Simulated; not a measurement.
# Simulated STM of Ir(110)-(1x2)-F, shortbridge site, part 2 of 3

Wanted: filled- and empty-state images of Ir(110)-(1x2)-F, shortbridge site.

Plane-wave DFT, PBE, built-in PAW (the session's first sound run).

So far, work function, upper face (eV): step 2 (relaxation) 6.07.

## (3) Images and spectra

This step: plane-wave DFT, PBE, built-in PAW; Tersoff-Hamann images.

In the Tersoff-Hamann model the current follows the density of the states between the Fermi level and the bias, at the tip's place. That density is a faint tail, so the mesh is dense, empty bands are added and converged tightly, and narrow windows give the spectrum.

input.yaml reads:

```yaml
crystal:
  lattice:
    - [7.68, 0.0, 0.0]
    - [0.0, 2.7152900398, 0.0]
    - [0.0, 0.0, 23.9252425832]
  atoms:
    - { symbol: Ir, position: [0.0, 0.0, 0.3552733048] }
    - { symbol: Ir, position: [0.5, 0.0, 0.3552733048] }
    - { symbol: Ir, position: [0.25, 0.5, 0.4120186028] }
    - { symbol: Ir, position: [0.75, 0.5, 0.4120186028] }
    - { symbol: Ir, position: [0.0, 0.0, 0.4688406772] }
    - { symbol: Ir, position: [0.5, 0.0, 0.4673683318] }
    - { symbol: Ir, position: [0.2493210146, 0.5, 0.5284501152] }
    - { symbol: Ir, position: [0.7506789854, 0.5, 0.5284501152] }
    - { symbol: Ir, position: [0.0, 0.0, 0.5801856288] }
    - { symbol: Ir, position: [0.5, 0.0, 0.5771197709] }
    - { symbol: F, position: [0.0, 0.5, 0.6499529212] }
kpoints:
  mp_grid: { grid: [8, 22, 1] }
hamiltonian:
  xc: pbe
scf:
  occupations: { method: fermi_dirac, width: 0.05 }
  convergence: { dr2_threshold: 1.0e-09 }
  n_extra_bands: 23
efield:
  axis: 3
  dipole_correction: true
  ramp_position: 0.97
  ramp_width: 0.06
output:
  band_densities:
    - { e_range: [-0.3, 0] }
    - { e_range: [-1.0, 0] }
    - { e_range: [-2.0, 0] }
    - { e_range: [0, 0.3] }
    - { e_range: [0, 1.0] }
    - { e_range: [0, 2.0] }
    - { e_range: [-2.0, -1.8] }
    - { e_range: [-1.8, -1.6] }
    - { e_range: [-1.6, -1.4] }
    - { e_range: [-1.4, -1.2] }
    - { e_range: [-1.2, -1.0] }
    - { e_range: [-1.0, -0.8] }
    - { e_range: [-0.8, -0.6] }
    - { e_range: [-0.6, -0.4] }
    - { e_range: [-0.4, -0.2] }
    - { e_range: [-0.2, 0.0] }
    - { e_range: [0.0, 0.2] }
    - { e_range: [0.2, 0.4] }
    - { e_range: [0.4, 0.6] }
    - { e_range: [0.6, 0.8] }
    - { e_range: [0.8, 1.0] }
    - { e_range: [1.0, 1.2] }
    - { e_range: [1.2, 1.4] }
    - { e_range: [1.4, 1.6] }
    - { e_range: [1.6, 1.8] }
    - { e_range: [1.8, 2.0] }
  band_residual_tolerance: 0.0001
  dos: { projected: true, e_range: [-5, 4] }
  write_potential: true
  write_density: true
  volumetric_format: npy
basis:
  ecutwfc: "600 eV"
```

Run with:

```console
dft run input.yaml --threads 4 --pin off --max-ram 6144MiB --backend cpu --events-out ev --progress --plain --runs-dir out
```

Numbers of over 12 decimals in the logs are rounded to 6 here.

Output:

```text
[...]
Crystal: 11 atoms, lattice volume = 498.923 Å³
Basis set: ecut = 600 eV, 16711 PW (Γ)
Bands: 112, of which v1, the nominal top of the filled ones, is band 89 counted from 1 (88 counted from 0)
Symmetry: 4 space group operations
[...]
k-points: 60 of 176
[...]
SCF iter   1: F=—  HF=-120153.459992 eV  |F-HF|=—  |Δ(HF+E_count)|=         —  Δρ=7.26e-3  dr2=5.57e-1  ethr=1.77e-3  p=-0.110 e·Å  D=-4.01e-2 V/Å  ΔV_dip=0.96 eV  dr2_dipole=1.00e-1  V_vac-E_F(+/−)=5.77/4.81 eV  ⟨swp⟩=8.3  Hψ=29829  notcnv=0  defer=279
[...]
SCF iter  12: F=-120153.436331 eV  HF=-120153.436331 eV  |F-HF|=2.91e-10  |Δ(HF+E_count)|=   1.83e-9  Δρ=1.50e-7  dr2=2.82e-10  ethr=1.00e-12  p=-0.126 e·Å  D=-4.58e-2 V/Å  ΔV_dip=1.09 eV  dr2_dipole=3.12e-11  V_vac-E_F(+/−)=6.06/4.96 eV  ⟨swp⟩=22.3  Hψ=26394  notcnv=0
SCF 1 converged in 12 iterations: F = -120153.436331 eV  dr2 = 2.82e-10
[...]
NSCF: frozen V_eff on 13 k-points
efield: sawtooth ramp at fractional position 0.9700 (kept from the solve that this one continues, or follows in the run), width 0.0600; the density the first Hamiltonian is built on has a dipole p = -0.126 e·Å; the dipole correction subtracts the counter field D = -4.58e-2 V/Å, which shifts the + side's vacuum level by +1.09 eV against the − side's; the planar-averaged density in the ramp window peaks in size at 3.6e-7 e/Å³
WARN: The output density's exchange-correlation potential varies sharply where the density is thin. Do not read a vacuum level from v_tot or v_xc, or from such a field of the output density. On a cell that repeats whose density bears no net charge and no dipole along the vacuum's axis use v_es (v_loc + v_h of the components); under efield.dipole_correction with no amplitude use v_es + v_field, which holds any externa [...]
SCF converged after 12 iterations
Free energy (F): -120153.436331 eV
[...]
Internal energy: -120153.308428 eV  (E = F + TS)
E sigma→0 (E₀):  -120153.372380 eV
Entropy (-TS):   -0.127903 eV (-11.628 meV/atom)
Fermi energy:    3.522416 eV
Dipole field:    D = -0.045772 V/Å  (p = -0.126202 e·Å, saw-weighted, corrected)
Work function:   Φ+ = 6.0574 eV   Φ− = 4.9623 eV
[...]
--- Band table (eV; the first three rows and the last of 60) ---
  k-point 0: bands = [... 85 lower, 2.8193, 3.1777, 3.2104, 3.5437, 3.5856, 3.6794, 3.7025, 3.9705, ... 19 higher]
  k-point 1: bands = [... 85 lower, 2.8759, 3.1662, 3.2168, 3.2706, 3.4527, 3.6086, 3.6909, 3.7093, ... 19 higher]
  k-point 2: bands = [... 85 lower, 2.8178, 2.9949, 2.9974, 3.1577, 3.3620, 3.5142, 3.5372, 3.7501, ... 19 higher]
  k-point 59: bands = [... 85 lower, 3.8207, 3.9320, 4.0699, 4.4481, 4.5989, 4.6330, 4.6546, 4.7086, ... 19 higher]
--- Band densities, each state counted as filled ---
  window                                       electrons  max residual (eV)  cut levels
  e_range: [-0.3, 0]                            4.409091             3.2e-6           0
  e_range: [-1, 0]                             13.431818             3.2e-6           0
  e_range: [-2, 0]                             26.034091             3.2e-6           0
  e_range: [0, 0.3]                             4.193182             3.9e-5           0
  e_range: [0, 1]                              14.568182             4.9e-5           0
  e_range: [0, 2]                              20.159091             4.9e-5           0
  e_range: [-2, -1.8]                           2.647727             2.5e-6           0
  e_range: [-1.8, -1.6]                         2.227273             2.3e-6           0
  e_range: [-1.6, -1.4]                         2.284091             2.6e-6           0
  e_range: [-1.4, -1.2]                         2.431818             2.7e-6           0
  e_range: [-1.2, -1]                           3.011364             2.8e-6           0
  e_range: [-1, -0.8]                           2.397727             2.7e-6           0
  e_range: [-0.8, -0.6]                         2.715909             2.6e-6           0
  e_range: [-0.6, -0.4]                         2.829545             2.7e-6           0
  e_range: [-0.4, -0.2]                         2.147727             2.8e-6           0
  e_range: [-0.2, 0]                            3.340909             3.2e-6           0
  e_range: [0, 0.2]                             2.750000             3.9e-5           0
  e_range: [0.2, 0.4]                           2.772727             3.3e-5           0
  e_range: [0.4, 0.6]                           2.886364             4.9e-5           0
  e_range: [0.6, 0.8]                           2.920455             3.8e-5           0
  e_range: [0.8, 1]                             3.238636             3.7e-5           0
  e_range: [1, 1.2]                             2.636364             3.5e-5           0
  e_range: [1.2, 1.4]                           1.068182             3.0e-5           0
  e_range: [1.4, 1.6]                           0.806818             2.4e-5           0
  e_range: [1.6, 1.8]                           0.784091             2.5e-5           0
  e_range: [1.8, 2]                             0.295455             2.6e-5           0
```

The job ended after 4.5 min (4 threads of Arm Neoverse V2, shared host; peak memory 5.9 GiB).

Numbers from this step:

| Item | Value |
| --- | --- |
| energy at zero smearing | -120153.3724 eV |
| work function, upper face | 6.057 eV |
| work function, lower face | 4.962 eV |
| dipole along the normal | -0.1262 e·Å |
| decay constant at -0.3 V | 1.425 Å⁻¹ |
| decay constant at -1 V | 1.424 Å⁻¹ |
| decay constant at -2 V | 1.438 Å⁻¹ |
| decay constant at +0.3 V | 1.341 Å⁻¹ |
| decay constant at +1 V | 1.307 Å⁻¹ |
| decay constant at +2 V | 1.276 Å⁻¹ |
| step between the vacuum levels | 1.095 eV |

Tip height over the top atom over a1 and a2. Constant current at the density 6.641e-07 e/Å^3, sample bias +0.3 V.

Ten even steps from '_' (3.33 Å) to '@' (3.62 Å):
```
####++--____..==**%%@@@@@@##++::____::==**##
####++--____..==**%%@@@@@@##++::____::==**##
####++--____..==**%%@@@@@@##++::____::==**##
%%##++--..__..==**%%@@@@@@##++::____::++##%%
%%##**--..__..==**%%@@@@@@##++::____::++##%%
%%%%**--..__..==**%%@@@@@@##++::____--++##%%
%%%%**==..__..==**%%@@@@@@##++::__..--++##%%
@@%%**==..__..==**%%@@@@@@##++::__..--**%%@@
@@%%##==..__..==**%%@@@@@@##++::__..--**%%@@
@@%%##==::__..==**%%@@@@@@##++::__..--**%%@@
@@@@##==::__..==**%%@@@@@@##++::__..--**%%@@
@@@@##==::__..==**%%@@@@@@##++::__..--**%%@@
@@@@##==::__..==**%%@@@@@@##++::__..--**%%@@
@@%%##==::__..==**%%@@@@@@##++::__..--**%%@@
@@%%##==..__..==**%%@@@@@@##++::__..--**%%@@
@@%%**==..__..==**%%@@@@@@##++::__..--**%%@@
%%%%**==..__..==**%%@@@@@@##++::__..--++##%%
%%%%**--..__..==**%%@@@@@@##++::____--++##%%
%%##**--..__..==**%%@@@@@@##++::____::++##%%
%%##++--..__..==**%%@@@@@@##++::____::++##%%
####++--____..==**%%@@@@@@##++::____::==**##
####++--____..==**%%@@@@@@##++::____::==**##
####++--____..==**%%@@@@@@##++::____::==**##
##**++::____..==**%%@@@@@@##++::____::==**##
```
Columns: a1 from 0 to 0.984; rows upwards: a2 from 0 to 0.958.

Tip height over the top atom over a1 and a2. Constant current at the density 3.172e-06 e/Å^3, sample bias +2 V.

Values in Å, 12 rows by 16 columns, each cell a mean:
```
3.63 3.60 3.52 3.43 3.37 3.38 3.42 3.46 3.46 3.43 3.39 3.37 3.41 3.50 3.59 3.63
3.65 3.61 3.53 3.43 3.38 3.38 3.42 3.45 3.46 3.43 3.39 3.37 3.41 3.51 3.60 3.64
3.66 3.63 3.55 3.44 3.38 3.38 3.42 3.45 3.46 3.43 3.39 3.37 3.42 3.52 3.61 3.66
3.68 3.64 3.56 3.45 3.38 3.38 3.42 3.45 3.45 3.43 3.39 3.38 3.43 3.54 3.63 3.67
3.69 3.66 3.57 3.46 3.39 3.38 3.42 3.45 3.45 3.43 3.39 3.38 3.44 3.55 3.64 3.69
3.70 3.66 3.58 3.46 3.39 3.38 3.42 3.44 3.45 3.42 3.39 3.38 3.44 3.55 3.64 3.69
3.69 3.66 3.58 3.46 3.39 3.38 3.42 3.45 3.45 3.42 3.39 3.38 3.44 3.55 3.64 3.69
3.69 3.65 3.57 3.46 3.39 3.38 3.42 3.45 3.45 3.43 3.39 3.38 3.43 3.54 3.63 3.68
3.67 3.64 3.56 3.45 3.38 3.38 3.42 3.45 3.45 3.43 3.39 3.38 3.42 3.53 3.62 3.67
3.65 3.62 3.54 3.44 3.38 3.38 3.42 3.45 3.46 3.43 3.39 3.37 3.42 3.52 3.60 3.65
3.64 3.61 3.53 3.43 3.37 3.38 3.42 3.46 3.46 3.43 3.39 3.37 3.41 3.50 3.59 3.63
3.63 3.60 3.52 3.42 3.37 3.38 3.43 3.46 3.46 3.44 3.39 3.37 3.41 3.50 3.58 3.63
```
Columns: a1 from 0 to 0.984; rows upwards: a2 from 0 to 0.958.

Tip height over the top atom over a1 and a2. Constant current at the density 7.093e-07 e/Å^3, sample bias -1 V.

Ten even steps from '_' (3.32 Å) to '@' (3.74 Å):
```
%%%%##++--..______........________::==**%%%%
%%%%##++--..______........________::==**%%%%
%%%%##++--..______........________::==**%%%%
@@%%##++--..______........________::++##%%%%
@@%%##++--..______........______..::++##%%@@
@@%%##**--..______........______..--++##%%@@
@@@@%%**--..______........______..--++##%%@@
@@@@%%**==..______........______..--++##@@@@
@@@@%%**==..______........______..--++##@@@@
@@@@%%**==::______........______..--++##@@@@
@@@@%%**==::______........______..--++##@@@@
@@@@%%**==::______........______..--++##@@@@
@@@@%%**==::______........______..--++##@@@@
@@@@%%**==::______........______..--++##@@@@
@@@@%%**==..______........______..--++##@@@@
@@@@%%**==..______........______..--++##@@@@
@@@@%%**--..______........______..--++##%%@@
@@%%##**--..______........______..--++##%%@@
@@%%##++--..______........______..::++##%%@@
@@%%##++--..______........________::++##%%%%
%%%%##++--..______........________::==**%%%%
%%%%##++--..______........________::==**%%%%
%%%%##++--..______........________::==**%%%%
%%%%##++--..______........________::==**##%%
```
Columns: a1 from 0 to 0.984; rows upwards: a2 from 0 to 0.958.

Tip height over the top atom over a1 and a2. Constant current at the density 9.791e-07 e/Å^3, sample bias -2 V.

Ten even steps from '0' (3.32 Å) to '9' (3.73 Å):
```
8875310001111000024688
8875310001111000025688
9875310001111000025788
9875310001111000125789
9876310001111000135789
9976310001111000135789
9986410001111000135789
9986410001111000135799
9986410001111000135799
9986420001111000135799
9986420001111000135799
9986420001111000135799
9986420001111000135799
9986420001111000135799
9986410001111000135799
9986410001111000135799
9986410001111000135789
9976310001111000135789
9876310001111000135789
9875310001111000125789
9875310001111000025788
8875310001111000025688
8875310001111000024688
8875310001111000024688
```
Columns: a1 from 0 to 0.984; rows upwards: a2 from 0 to 0.958.

Density over a1 and a2. Constant height 3.5 Å over the top atom, sample bias +1 V.

Ten even steps from '_' (1.36 × 1e-6 e/Å³) to '@' (3.13 × 1e-6 e/Å³):
```
****==::________..--------::..______::--++**
****==::..______..--------::..______::==++**
##**==::..______..--------::..______::==**##
##**++--..______..--------::..______::==**##
####++--..______..--------::..______::==**##
%%##++--..______..::------::..______::==##%%
%%%%**--..______..::------::..____..::++##%%
@@%%**--..______..::------::..____..--++##@@
@@%%**==..______..::------::..____..--++%%@@
@@%%**==..______..::------::..____..--++%%@@
@@@@**==..______..::------::..____..--**%%@@
@@@@**==..______..::------::..____..--**%%@@
@@@@**==..______..::------::..____..--**%%@@
@@%%**==..______..::------::..____..--++%%@@
@@%%**==..______..::------::..____..--++%%@@
@@%%**--..______..::------::..____..--++##@@
%%%%**--..______..::------::..____..::++##%%
%%##++--..______..::------::..______::==##%%
####++--..______..--------::..______::==**##
##**++--..______..--------::..______::==**##
##**==::..______..--------::..______::==**##
****==::..______..--------::..______::==++**
****==::________..--------::..______::--++**
****==::________..--------::..______::--++**
```
Columns: a1 from 0 to 0.984; rows upwards: a2 from 0 to 0.958.

The local density of states 4 A over the top atom by energy, zero at the Fermi level; values in e/(Å³ eV):

```
energy (eV)  mean over the cell  over F (atom 11)  over Ir (atom 9)
      -1.90              3.5e-8            4.7e-8            4.3e-8
      -1.70              2.4e-8            4.9e-8            4.9e-8
      -1.50              6.7e-8            1.4e-7            1.3e-7
      -1.30              5.5e-8            1.0e-7            9.4e-8
      -1.10              1.3e-7            2.3e-7            2.2e-7
      -0.90              1.0e-7            2.1e-7            1.9e-7
      -0.70              2.5e-7            4.2e-7            3.9e-7
      -0.50              1.6e-7            3.5e-7            3.0e-7
      -0.30              1.3e-7            2.6e-7            1.9e-7
      -0.10              2.1e-7            3.5e-7            3.1e-7
       0.10              4.8e-7            6.3e-7            5.3e-7
       0.30              6.0e-7            7.8e-7            7.0e-7
       0.50              4.1e-7            5.8e-7            4.4e-7
       0.70              3.7e-7            5.6e-7            4.8e-7
       0.90              7.1e-7            1.2e-6            1.1e-6
       1.10              7.5e-7            1.3e-6            1.2e-6
       1.30              4.0e-7            7.2e-7            6.3e-7
       1.50              2.7e-7            5.2e-7            4.3e-7
       1.70              2.8e-7            4.6e-7            3.7e-7
       1.90              1.4e-7            2.5e-7            2.1e-7
```

States from -1 to 0 eV. The planar mean of the window's density by height over the top atom:

```
height over the top atom (Å)  planar mean of the window's density (e/Å³)
                        1.50                                      2.3e-4
                        1.75                                      1.1e-4
                        2.00                                      5.3e-5
                        2.25                                      2.6e-5
                        2.50                                      1.3e-5
                        2.75                                      6.1e-6
                        3.00                                      3.0e-6
                        3.25                                      1.5e-6
                        3.50                                      7.1e-7
                        3.75                                      3.5e-7
                        4.00                                      1.7e-7
                        4.25                                      8.4e-8
                        4.50                                      4.1e-8
                        4.75                                      2.0e-8
                        5.00                                      1.0e-8
                        5.25                                      5.0e-9
                        5.50                                      2.5e-9
                        5.75                                      1.2e-9
                        6.00                                     6.0e-10
                        6.25                                     2.9e-10
                        6.50                                     1.4e-10
                        6.75                                     6.5e-11
```

Projected DOS per atom over height of the atomic layer and energy from the Fermi level. Layers: Ir2 Ir2 Ir2 Ir2 Ir2 F from below.

Ten even steps from '_' (0.02 states/eV) to '@' (1.87 states/eV), each cell a mean:
```
__......____
____________
..........__
..........__
..........__
..........__
::--------__
####%%####__
%%******@@..
@@##++**%%..
%%++--++##__
@@++++**##..
@@****++**..
%%==++==**__
@@==++==**__
##==--==++__
@@##**####..
@@##@@**%%--
**********==
****++**++++
**%%++##**++
++##++##**@@
```
Columns: height of the atomic layer (Å) from 8.5 to 15.6 (not evenly spaced); rows upwards: energy from the Fermi level (eV) from -4.97 to 3.92.

Band density in the ca plane at fractional y = 0.500, with atoms of Ir and F within 0.2 Å of it.

Values in Å⁻³, 11 rows by 16 columns, each cell a mean:
```
0.01 0.01 0.00 0.01 0.00 0.00 0.00 0.01 0.02 0.04 0.00 0.00 0.00 0.00 0.00 0.00
0.00 0.01 0.01 0.06 0.01 0.02 0.05 0.01 0.00 0.00 0.00 0.00 0.00 0.00 0.00 0.00
0.00 0.00 0.08 0.13 0.04 0.10 0.12 0.02 0.00 0.00 0.00 0.00 0.00 0.00 0.00 0.00
0.00 0.00 0.02 0.08 0.01 0.03 0.06 0.01 0.00 0.00 0.00 0.00 0.00 0.00 0.00 0.00
0.00 0.01 0.00 0.01 0.00 0.01 0.01 0.01 0.01 0.00 0.00 0.00 0.00 0.00 0.00 0.00
0.00 0.01 0.01 0.00 0.00 0.00 0.00 0.01 0.00 0.00 0.00 0.00 0.00 0.00 0.00 0.00
0.00 0.01 0.01 0.02 0.00 0.01 0.02 0.01 0.00 0.00 0.00 0.00 0.00 0.00 0.00 0.00
0.00 0.00 0.04 0.10 0.02 0.06 0.09 0.02 0.00 0.00 0.00 0.00 0.00 0.00 0.00 0.00
0.00 0.00 0.06 0.12 0.03 0.08 0.11 0.02 0.00 0.00 0.00 0.00 0.00 0.00 0.00 0.00
0.00 0.01 0.01 0.04 0.00 0.01 0.03 0.01 0.00 0.00 0.00 0.00 0.00 0.00 0.00 0.00
0.01 0.01 0.00 0.00 0.00 0.00 0.00 0.01 0.04 0.06 0.00 0.00 0.00 0.00 0.00 0.00
```
Columns run along c (16.0 Å, from fractional 0.28 to 0.95 of the cell), rows up along a (7.7 Å). Atoms in or near the plane, at fractional coordinates: Ir at (0.41, 0.25), Ir at (0.41, 0.75), Ir at (0.53, 0.25), Ir at (0.53, 0.75), F at (0.65, 0.00).

[end of part 2 of 3]

[Logs are printed without paths, hosts, clocks, repeated set-up lines and the standing remarks that a program may print on its own settings, such as how far it seeks lower states.]

[Hosts, paths, dates, database ids (printed as entryN), source tags and the programs' standing remarks are cut or masked in the printed files.]
